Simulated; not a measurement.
**Simulated STM of 1T-TiO2 on Ti(0001)**

What would an STM show on 1T-TiO2 on Ti(0001) at several biases?

Main program and level: unnamed code; plane-wave DFT, PBE-D3(BJ), built-in PAW, in the first sound run; inputs show where later runs differ.

Most raw output is cut from this account.

### 1. The structure

The cell holds 7 atoms: 5 Ti and 2 O. Cell: a = 2.990 Å, b = 2.990 Å, c = 28.788 Å, α = 90.0°, β = 90.0°, γ = 120.0°. Vacuum lies along c.

As a file:

```cif
data_structure
_symmetry_space_group_name_H-M 'P 1'
_symmetry_Int_Tables_number 1
_cell_length_a 2.9900
_cell_length_b 2.9900
_cell_length_c 28.7881
_cell_angle_alpha 90.000
_cell_angle_beta 90.000
_cell_angle_gamma 120.000
_cell_volume 222.89
loop_
_atom_site_label
_atom_site_type_symbol
_atom_site_fract_x
_atom_site_fract_y
_atom_site_fract_z
_atom_site_occupancy
Ti1 Ti 0.33333 0.66667 0.29526 1
Ti2 Ti 0.00000 0.00000 0.37662 1
Ti3 Ti 0.33333 0.66667 0.45799 1
Ti4 Ti 0.00000 0.00000 0.53935 1
O5 O 0.00000 0.00000 0.61925 1
Ti6 Ti 0.33333 0.66667 0.66199 1
O7 O 0.66667 0.33333 0.70474 1
```

### 2. Relaxation

The structure is relaxed first, because levels and dipoles at a surface follow the positions of the outer atoms.

input.yaml reads:

```yaml
crystal:
  lattice:
    - [2.99, 0.0, 0.0]
    - [-1.495, 2.5894159573, 0.0]
    - [0.0, 0.0, 28.7880921231]
  atoms:
    - { symbol: Ti, position: [0.33333333, 0.66666667, 0.2952609698] }
    - { symbol: Ti, position: [0.0, 0.0, 0.3766244721] }
    - { symbol: Ti, position: [0.33333333, 0.66666667, 0.4579879745] }
    - { symbol: Ti, position: [0.0, 0.0, 0.5393514768] }
    - { symbol: O, position: [0.0, 0.0, 0.6192456216] }
    - { symbol: Ti, position: [0.33333333, 0.66666667, 0.6619923259] }
    - { symbol: O, position: [0.66666666, 0.33333334, 0.7047390302] }
kpoints:
  mp_grid: { grid: [11, 11, 1] }
hamiltonian:
  xc: pbe
  dispersion: d3bj
scf:
  occupations: { method: fermi_dirac, width: 0.1 }
  convergence: { dr2_threshold: 1.0e-08 }
efield:
  axis: 3
  dipole_correction: true
  ramp_position: 0.97
  ramp_width: 0.06
relax:
  f_tol: 0.015
  max_steps: 90
  constraints: [{ sites: [0, 1] }]
output:
  write_potential: true
  write_density: true
  volumetric_format: npy
```

The run is started by

```bash
dft run input.yaml --threads 4 --pin off --max-ram 6144MiB --backend cpu --events-out ev --progress --plain --runs-dir out
```

Elapsed: 31 s, on 4 threads of Arm Neoverse V1, shared host; peak memory 0.6 GiB; 2 min of CPU time.

This run has no spin polarisation, although Ti can carry a moment.

The steps of the relaxation:

```csv
step,energy less that of the first step (eV),largest force component (eV/Å)
1,0.0000,4.1542
2,-0.6716,1.8646
3,-0.9646,0.6288
4,-1.0963,0.2704
5,-1.1728,0.0920
6,-1.1941,0.0375
7,-1.1949,0.0088
```

The run keeps the 6 symmetry operations that it works with, so distortions that break them were not tested.

The atoms that moved most (Å):

```csv
atom,dx,dy,dz,length
O7,0.000,0.000,-0.952,0.952
Ti6,0.000,0.000,-0.646,0.646
O5,0.000,0.000,-0.570,0.570
Ti4,0.000,0.000,-0.206,0.206
Ti3,0.000,0.000,-0.104,0.104
```

Numbers from this step:

```
energy at zero smearing        : -13638.6068 eV
work function, upper face      : 5.238 eV
work function, lower face      : 4.356 eV
dipole along the normal        : -0.03776 e·Å
step between the vacuum levels : 0.8825 eV
```

The relaxation took 7 steps and lowered the energy by 1.2 eV; the largest force on the free atoms ends at 0.0088 eV/Å.

The work function of the upper face is 5.24 eV.

### 3. Images and spectra

This step: plane-wave DFT, PBE-D3(BJ), built-in PAW; Tersoff-Hamann images.

In the Tersoff-Hamann model the current follows the density of the states between the Fermi level and the bias, at the tip's place. That density is a faint tail, so the mesh is dense, empty bands are added and converged tightly, and narrow windows give the spectrum.

input.yaml reads:

```yaml
crystal:
  lattice:
    - [2.99, 0.0, 0.0]
    - [-1.495, 2.5894159573, 0.0]
    - [0.0, 0.0, 28.7880921231]
  atoms:
    - { symbol: Ti, position: [0.3333333333, 0.6666666667, 0.2952609698] }
    - { symbol: Ti, position: [0.0, 0.0, 0.3766244721] }
    - { symbol: Ti, position: [0.3333333333, 0.6666666667, 0.4543670298] }
    - { symbol: Ti, position: [0.0, 0.0, 0.5321864191] }
    - { symbol: O, position: [0.0, 0.0, 0.5994375604] }
    - { symbol: Ti, position: [0.3333333333, 0.6666666667, 0.6395464959] }
    - { symbol: O, position: [0.6666666667, 0.3333333333, 0.6716792432] }
kpoints:
  mp_grid: { grid: [24, 24, 1] }
hamiltonian:
  xc: pbe
  dispersion: d3bj
scf:
  occupations: { method: fermi_dirac, width: 0.05 }
  convergence: { dr2_threshold: 1.0e-09 }
  n_extra_bands: 17
efield:
  axis: 3
  dipole_correction: true
  ramp_position: 0.97
  ramp_width: 0.06
output:
  band_densities:
    - { e_range: [-0.2, 0] }
    - { e_range: [-0.7, 0] }
    - { e_range: [-1.5, 0] }
    - { e_range: [0, 0.2] }
    - { e_range: [0, 0.7] }
    - { e_range: [0, 1.5] }
    - { e_range: [-2.0, -1.8] }
    - { e_range: [-1.8, -1.6] }
    - { e_range: [-1.6, -1.4] }
    - { e_range: [-1.4, -1.2] }
    - { e_range: [-1.2, -1.0] }
    - { e_range: [-1.0, -0.8] }
    - { e_range: [-0.8, -0.6] }
    - { e_range: [-0.6, -0.4] }
    - { e_range: [-0.4, -0.2] }
    - { e_range: [0.2, 0.4] }
    - { e_range: [0.4, 0.6] }
    - { e_range: [0.6, 0.8] }
    - { e_range: [0.8, 1.0] }
    - { e_range: [1.0, 1.2] }
    - { e_range: [1.2, 1.4] }
    - { e_range: [1.4, 1.6] }
    - { e_range: [1.6, 1.8] }
    - { e_range: [1.8, 2.0] }
  band_residual_tolerance: 0.0001
  dos: { projected: true, e_range: [-5, 4] }
  write_potential: true
  write_density: true
  volumetric_format: npy
```

The job ended after 36 s (4 threads; peak memory 1.1 GiB).

Numbers from this step:

| Item | Value |
| --- | --- |
| energy at zero smearing | -13638.5886 eV |
| work function, upper face | 5.261 eV |
| work function, lower face | 4.389 eV |
| dipole along the normal | -0.03734 e·Å |
| decay constant at -0.2 V | 1.445 Å⁻¹ |
| decay constant at -0.7 V | 1.433 Å⁻¹ |
| decay constant at -1.5 V | 1.435 Å⁻¹ |
| decay constant at +0.2 V | 1.325 Å⁻¹ |
| decay constant at +0.7 V | 1.275 Å⁻¹ |
| decay constant at +1.5 V | 1.193 Å⁻¹ |
| step between the vacuum levels | 0.8728 eV |

Tip height over the top atom over a1 and a2. Constant current at the density 4.037e-08 e/Å^3, sample bias +0.7 V.

Ten even steps from '0' (4.995 Å) to '9' (5.007 Å):
```
55555555555555555555
55555556666655555555
55555677777765555555
45556789998765554444
45567899998765543333
35578999998755322222
35679999997653211112
35679999976532100012
35679999765321000012
35678887653200000002
35677776532000000002
35566655320000000002
35555553210000000012
35555532100000000012
45555421000000000012
45554321000000000123
55554321000000001234
55554321110001112345
55554322222222223455
55554433333333344555
```
Columns: a1 from 0 to 0.95; rows upwards: a2 from 0 to 0.95.

Tip height over the top atom over a1 and a2. Constant current at the density 5.139e-06 e/Å^3, sample bias -0.2 V.

Values in Å, 12 rows by 16 columns, each cell a mean:
```
2.99 2.99 2.98 2.98 2.97 2.97 2.96 2.96 2.96 2.96 2.97 2.97 2.98 2.98 2.99 2.99
2.99 2.98 2.97 2.95 2.94 2.93 2.92 2.92 2.93 2.94 2.95 2.96 2.98 2.99 2.99 3.00
2.99 2.97 2.95 2.93 2.91 2.90 2.89 2.90 2.91 2.93 2.95 2.97 2.99 3.00 3.01 3.00
2.99 2.97 2.94 2.91 2.89 2.88 2.88 2.89 2.92 2.95 2.97 3.00 3.02 3.03 3.03 3.01
2.99 2.96 2.93 2.91 2.89 2.89 2.90 2.92 2.95 2.98 3.01 3.03 3.05 3.05 3.04 3.02
3.00 2.96 2.93 2.91 2.90 2.91 2.93 2.96 3.00 3.03 3.05 3.07 3.07 3.07 3.05 3.03
2.99 2.96 2.94 2.93 2.93 2.95 2.97 3.01 3.04 3.06 3.08 3.09 3.09 3.08 3.06 3.03
2.99 2.97 2.95 2.95 2.96 2.98 3.01 3.04 3.07 3.08 3.09 3.10 3.09 3.07 3.05 3.03
2.99 2.98 2.97 2.97 2.99 3.01 3.04 3.06 3.08 3.09 3.09 3.09 3.08 3.06 3.04 3.02
2.99 2.98 2.99 2.99 3.01 3.03 3.04 3.06 3.07 3.08 3.08 3.07 3.06 3.04 3.02 3.00
2.99 2.99 2.99 3.00 3.01 3.02 3.03 3.04 3.05 3.05 3.05 3.04 3.03 3.02 3.01 3.00
2.99 2.99 2.99 2.99 3.00 3.00 3.01 3.01 3.01 3.01 3.01 3.00 3.00 3.00 2.99 2.99
```
Columns: a1 from 0 to 0.95; rows upwards: a2 from 0 to 0.95.

Tip height over the top atom over a1 and a2. Constant current at the density 1.598e-08 e/Å^3, sample bias -0.2 V.

Ten even steps from '0' (4.945 Å) to '9' (5.034 Å):
```
99887654433445678899
98876543323345678899
88765432112345678899
87653211111235678888
76542100001245678888
65431000001345677877
54321000012345677776
54311000113456777776
43211001123456777765
43321112334567777765
44332233445677777765
54443444556778887765
55555555667788887766
66666666777788877776
77777777777788777777
88888877777777777778
88888887777777777888
99998877766666777889
99998876655556678899
99988765544455678899
```
Columns: a1 from 0 to 0.95; rows upwards: a2 from 0 to 0.95.

Tip height over the top atom over a1 and a2. Constant current at the density 1.801e-08 e/Å^3, sample bias -0.7 V.

Values in Å, 12 rows by 16 columns, each cell a mean:
```
5.027 5.023 5.016 5.007 4.997 4.988 4.982 4.979 4.980 4.984 4.991 5.000 5.010 5.018 5.025 5.028
5.020 5.013 5.004 4.993 4.981 4.973 4.968 4.966 4.971 4.978 4.988 4.999 5.010 5.018 5.023 5.024
5.010 5.001 4.990 4.978 4.966 4.959 4.956 4.959 4.966 4.977 4.988 5.000 5.010 5.017 5.019 5.017
4.999 4.988 4.977 4.965 4.956 4.952 4.952 4.958 4.969 4.980 4.992 5.002 5.011 5.014 5.013 5.009
4.992 4.981 4.970 4.961 4.955 4.954 4.958 4.965 4.977 4.988 4.998 5.006 5.012 5.013 5.010 5.003
4.988 4.979 4.970 4.964 4.962 4.964 4.969 4.977 4.988 4.997 5.005 5.011 5.013 5.012 5.006 4.999
4.990 4.984 4.979 4.977 4.977 4.980 4.986 4.992 5.001 5.007 5.013 5.015 5.015 5.011 5.006 4.999
4.997 4.994 4.992 4.991 4.993 4.996 4.999 5.004 5.010 5.014 5.016 5.017 5.015 5.011 5.007 5.002
5.007 5.006 5.006 5.006 5.006 5.008 5.010 5.012 5.014 5.016 5.016 5.016 5.014 5.012 5.010 5.008
5.018 5.018 5.018 5.018 5.016 5.014 5.013 5.012 5.011 5.011 5.011 5.012 5.013 5.013 5.015 5.017
5.026 5.026 5.024 5.021 5.017 5.012 5.009 5.005 5.003 5.003 5.005 5.007 5.012 5.016 5.020 5.023
5.029 5.028 5.024 5.019 5.010 5.004 4.998 4.994 4.992 4.994 4.998 5.003 5.011 5.018 5.023 5.028
```
Columns: a1 from 0 to 0.95; rows upwards: a2 from 0 to 0.95.

Density over a1 and a2. Constant height 5 Å over the top atom, sample bias +0.2 V.

Values in units of 1e-8 e/Å³, 12 rows by 16 columns, each cell a mean:
```
1.2 1.2 1.2 1.2 1.2 1.2 1.2 1.2 1.2 1.2 1.2 1.2 1.2 1.2 1.2 1.2
1.2 1.2 1.2 1.2 1.2 1.2 1.2 1.2 1.2 1.2 1.2 1.2 1.2 1.2 1.2 1.2
1.2 1.2 1.2 1.2 1.2 1.2 1.2 1.2 1.2 1.2 1.2 1.2 1.2 1.2 1.2 1.2
1.2 1.2 1.2 1.2 1.2 1.2 1.2 1.2 1.2 1.2 1.2 1.2 1.2 1.2 1.2 1.2
1.2 1.2 1.2 1.2 1.2 1.2 1.2 1.2 1.2 1.2 1.2 1.2 1.2 1.2 1.2 1.2
1.2 1.2 1.2 1.2 1.2 1.2 1.2 1.2 1.2 1.2 1.2 1.2 1.2 1.2 1.2 1.2
1.2 1.2 1.2 1.2 1.2 1.2 1.2 1.2 1.2 1.2 1.2 1.2 1.2 1.2 1.2 1.2
1.2 1.2 1.2 1.2 1.2 1.2 1.2 1.2 1.2 1.2 1.2 1.2 1.2 1.2 1.2 1.2
1.2 1.2 1.2 1.2 1.2 1.2 1.2 1.2 1.2 1.2 1.2 1.2 1.2 1.2 1.2 1.2
1.2 1.2 1.2 1.2 1.2 1.2 1.2 1.2 1.2 1.2 1.2 1.2 1.2 1.2 1.2 1.2
1.2 1.2 1.2 1.2 1.2 1.2 1.2 1.2 1.2 1.2 1.2 1.2 1.2 1.2 1.2 1.2
1.2 1.2 1.2 1.2 1.2 1.2 1.2 1.2 1.2 1.2 1.2 1.2 1.2 1.2 1.2 1.2
```
Columns: a1 from 0 to 0.95; rows upwards: a2 from 0 to 0.95.

The local density of states 4 A over the top atom by energy, zero at the Fermi level; values in e/(Å³ eV):

```csv
energy (eV),mean over the cell,over O (atom 7),over Ti (atom 6)
-1.90,1.2e-8,1.5e-8,1.1e-8
-1.70,1.5e-8,1.9e-8,1.2e-8
-1.50,4.8e-9,6.7e-9,3.3e-9
-1.30,3.1e-9,4.8e-9,1.8e-9
-1.10,3.0e-9,4.9e-9,1.9e-9
-0.90,1.4e-8,1.8e-8,9.6e-9
-0.70,5.3e-8,5.8e-8,4.9e-8
-0.50,5.9e-8,6.3e-8,5.8e-8
-0.30,5.1e-8,5.3e-8,5.0e-8
-0.10,1.4e-6,1.6e-6,1.1e-6
0.10,8.1e-7,7.9e-7,8.4e-7
0.30,9.2e-7,8.5e-7,1.0e-6
0.50,4.5e-7,4.3e-7,4.9e-7
0.70,6.6e-7,7.0e-7,6.4e-7
0.90,1.1e-6,1.3e-6,1.1e-6
1.10,1.9e-6,2.0e-6,1.9e-6
1.30,2.4e-6,3.3e-6,1.9e-6
1.50,5.8e-6,6.2e-6,5.5e-6
1.70,4.1e-7,4.3e-7,3.8e-7
1.90,2.0e-7,2.7e-7,1.5e-7
```

States from -1.5 to 0 eV. Planar mean of the window's density against height over the top atom:

```csv
height over the top atom (Å),planar mean of the window's density (e/Å³)
1.50,5.1e-4
1.75,2.3e-4
2.00,1.1e-4
2.25,5.2e-5
2.50,2.5e-5
2.75,1.2e-5
3.00,5.7e-6
3.25,2.8e-6
3.50,1.3e-6
3.75,6.4e-7
4.00,3.1e-7
4.25,1.5e-7
4.50,7.5e-8
4.75,3.7e-8
5.00,1.8e-8
5.25,9.2e-9
5.50,4.6e-9
5.75,2.3e-9
6.00,1.2e-9
6.25,6.0e-10
6.50,3.2e-10
6.75,1.8e-10
7.00,1.1e-10
7.25,9.3e-11
```

Projected DOS per atom over height of the atomic layer and energy from the Fermi level. Layers: Ti Ti Ti Ti O Ti O from below.

Ten even steps from '0' (0.0 states/eV) to '9' (5.7 states/eV), each cell a mean:
```
3212000
3212000
3222010
3334090
3445040
4233020
4223040
4223030
2111000
3432000
2111000
1221000
1222000
1121000
0111000
0000000
0000000
0000000
0000000
0000103
0000105
0000104
```
Columns: height of the atomic layer (Å) from 8.5 to 19.3 (not evenly spaced); rows upwards: energy from the Fermi level (eV) from -4.97 to 2.38.

Band density in the ca plane at fractional y = 0.000, with atoms of Ti and O within 0.2 Å of it.

Ten steps, logarithmic in the rise over the least value, from '0' (0.00 Å⁻³) to '9' (0.27 Å⁻³), each cell a mean:
```
54444578764432234589974345323320000000000000
55443455554433234467764223334321000000000000
55433333344443333344553212444432110000000000
65433222333344443333443223565333210000000000
65433322333344443334443223454333210000000000
55433444444433333456653212334431100000000000
54444577754432234578864234323320000000000000
44444589864432224589974355313320000000000000
```
Columns run along c (16.0 Å, from fractional 0.29 to 0.84 of the cell), rows up along a (3.0 Å). Atoms in or near the plane, at fractional coordinates: Ti at (0.38, 0.00), Ti at (0.53, 0.00), O at (0.60, 0.00).

Band density in the ca plane at fractional y = 0.000, with atoms of Ti and O within 0.2 Å of it.

Values in Å⁻³, 5 rows by 16 columns, each cell a mean:
```
0.05 0.04 0.20 0.09 0.04 0.05 0.10 0.22 0.02 0.02 0.01 0.00 0.00 0.00 0.00 0.00
0.06 0.03 0.04 0.03 0.04 0.04 0.03 0.05 0.01 0.01 0.02 0.01 0.00 0.00 0.00 0.00
0.07 0.03 0.02 0.03 0.04 0.04 0.02 0.03 0.01 0.02 0.02 0.01 0.00 0.00 0.00 0.00
0.06 0.04 0.06 0.04 0.04 0.05 0.05 0.08 0.01 0.01 0.02 0.00 0.00 0.00 0.00 0.00
0.05 0.05 0.27 0.11 0.04 0.06 0.12 0.30 0.02 0.02 0.01 0.00 0.00 0.00 0.00 0.00
```
Columns run along c (16.0 Å, from fractional 0.29 to 0.84 of the cell), rows up along a (3.0 Å). Atoms in or near the plane, at fractional coordinates: Ti at (0.38, 0.00), Ti at (0.53, 0.00), O at (0.60, 0.00).

Band density in the ca plane at fractional y = 0.000, with atoms of Ti and O within 0.2 Å of it.

Ten steps, logarithmic in the rise over the least value, from '0' (0.00 × 1e-1 Å⁻³) to '9' (9.36 × 1e-1 Å⁻³), each cell a mean:
```
55555689865555555579973233211110000000000000
55554567654455555567752112112210000000000000
55544455544445544445542111222211000000000000
65444444444445544444432111333121100000000000
55544444444445544444432111232111100000000000
55544456544455554456642111122210000000000000
55555578765555555568863123212110000000000000
55555799975555555579973244211110000000000000
```
Columns run along c (16.0 Å, from fractional 0.29 to 0.84 of the cell), rows up along a (3.0 Å). Atoms in or near the plane, at fractional coordinates: Ti at (0.38, 0.00), Ti at (0.53, 0.00), O at (0.60, 0.00).

By hand: a state at energy E under a flat barrier decays with κ = 0.512 √(barrier in eV) Å⁻¹. For the window at +0.2 V the mean barrier is 5.26 − (+0.10) = 5.16 eV, so κ = 1.16 Å⁻¹ for states at the zone centre; the fit gives 1.33 Å⁻¹. It is larger, as for states with momentum along the surface, which decay faster.

Over the biases and setpoints the corrugation runs from 0.0068 to 0.23 Å.

### 4. Another functional: hamiltonian.xc = "lda"

This step: plane-wave DFT, LDA, built-in PAW; Tersoff-Hamann images, but for the change named below.

The geometry is kept and the functional is LDA; other changes against the main runs: but for the change named below files and no dispersion term, which doesn't act on the electrons.

input.yaml, the sections that differ from step 3:

```yaml
hamiltonian:
  xc: lda
output:
  band_densities: [{ e_range: [-0.7, 0] }, { e_range: [0, 0.7] }]
  write_potential: true
  write_density: true
  volumetric_format: npy
# crystal, kpoints, scf, efield: as in step 3
```

The job ended after 26 s (4 threads; peak memory 1.1 GiB; 1.7 min of CPU time).

Numbers from this step:

- energy at zero smearing: -13364.7321 eV
- work function, upper face: 5.693 eV
- work function, lower face: 4.572 eV
- dipole along the normal: -0.04795 e·Å
- decay constant at -0.7 V: 1.483 Å⁻¹
- decay constant at +0.7 V: 1.329 Å⁻¹
- step between the vacuum levels: 1.121 eV

Tip height over the top atom over a1 and a2. Constant current at the density 4.979e-06 e/Å^3, sample bias -0.7 V.

Ten even steps from '_' (2.90 Å) to '@' (3.09 Å):
```
========================================
======--------::::::::::--------========
====----::::::........::::::----========
====--::::......__......::::--======++==
====--::....________....::--====++++++++
====--::..__________..::--====++******++
++==::....________....::==++++********++
++==::..__________..::==++****######****
++==::....____....::==++**####%%%%####**
++==::..........::==++**##%%%%%%%%%%##**
++==::::....::::==++**##%%@@@@@@@@%%##**
++==--::::::--==++**##%%@@@@@@@@@@%%##**
++==--::::--==++**##%%@@@@@@@@@@@@%%##**
====------====++**##%%@@@@@@@@@@%%##**++
====----====++**##%%%%@@@@@@@@%%%%##**++
==========++****##%%%%@@@@@@%%%%##****++
==========++****####%%%%%%%%####****++==
========++++******##########******++++==
==========++++++************++++++======
==============++++++++++++++============
```
Columns: a1 from 0 to 0.95; rows upwards: a2 from 0 to 0.95.

Tip height over the top atom over a1 and a2. Constant current at the density 5.273e-06 e/Å^3, sample bias +0.7 V.

Values in Å, 12 rows by 16 columns, each cell a mean:
```
2.94 2.95 2.96 2.98 3.00 3.02 3.03 3.04 3.03 3.03 3.01 3.00 2.97 2.96 2.94 2.93
2.95 2.97 2.99 3.01 3.03 3.04 3.05 3.05 3.05 3.04 3.02 3.00 2.97 2.96 2.95 2.94
2.97 2.99 3.02 3.04 3.05 3.06 3.07 3.07 3.05 3.04 3.02 3.00 2.97 2.96 2.95 2.96
3.00 3.02 3.04 3.06 3.07 3.07 3.07 3.07 3.05 3.03 3.01 2.99 2.97 2.97 2.97 2.98
3.01 3.03 3.05 3.06 3.07 3.07 3.07 3.06 3.04 3.02 3.00 2.99 2.98 2.97 2.98 2.99
3.02 3.04 3.05 3.06 3.06 3.06 3.05 3.04 3.02 3.01 2.99 2.98 2.98 2.98 2.99 3.00
3.02 3.03 3.03 3.04 3.04 3.03 3.02 3.01 3.00 2.99 2.98 2.98 2.98 2.98 2.99 3.00
3.00 3.01 3.01 3.01 3.01 3.01 3.00 2.99 2.99 2.98 2.98 2.98 2.98 2.98 2.99 2.99
2.98 2.98 2.98 2.98 2.98 2.98 2.98 2.98 2.98 2.98 2.98 2.98 2.98 2.98 2.98 2.98
2.96 2.96 2.96 2.96 2.96 2.97 2.97 2.98 2.98 2.98 2.98 2.98 2.98 2.97 2.96 2.96
2.94 2.94 2.94 2.95 2.96 2.97 2.98 2.99 3.00 3.00 2.99 2.99 2.97 2.96 2.95 2.94
2.93 2.93 2.94 2.96 2.97 2.99 3.00 3.01 3.01 3.01 3.00 2.99 2.97 2.96 2.94 2.93
```
Columns: a1 from 0 to 0.95; rows upwards: a2 from 0 to 0.95.

The work function comes to 5.69 eV, +0.43 eV from the first level.

(Part 1 of 2 ends here.)

[Logs are printed without paths, hosts, clocks, repeated set-up lines and the standing remarks that a program may print on its own settings, such as how far it seeks lower states.]

[Hosts, paths, dates, database ids (printed as entryN), source tags and the programs' standing remarks are cut or masked in the printed files.]
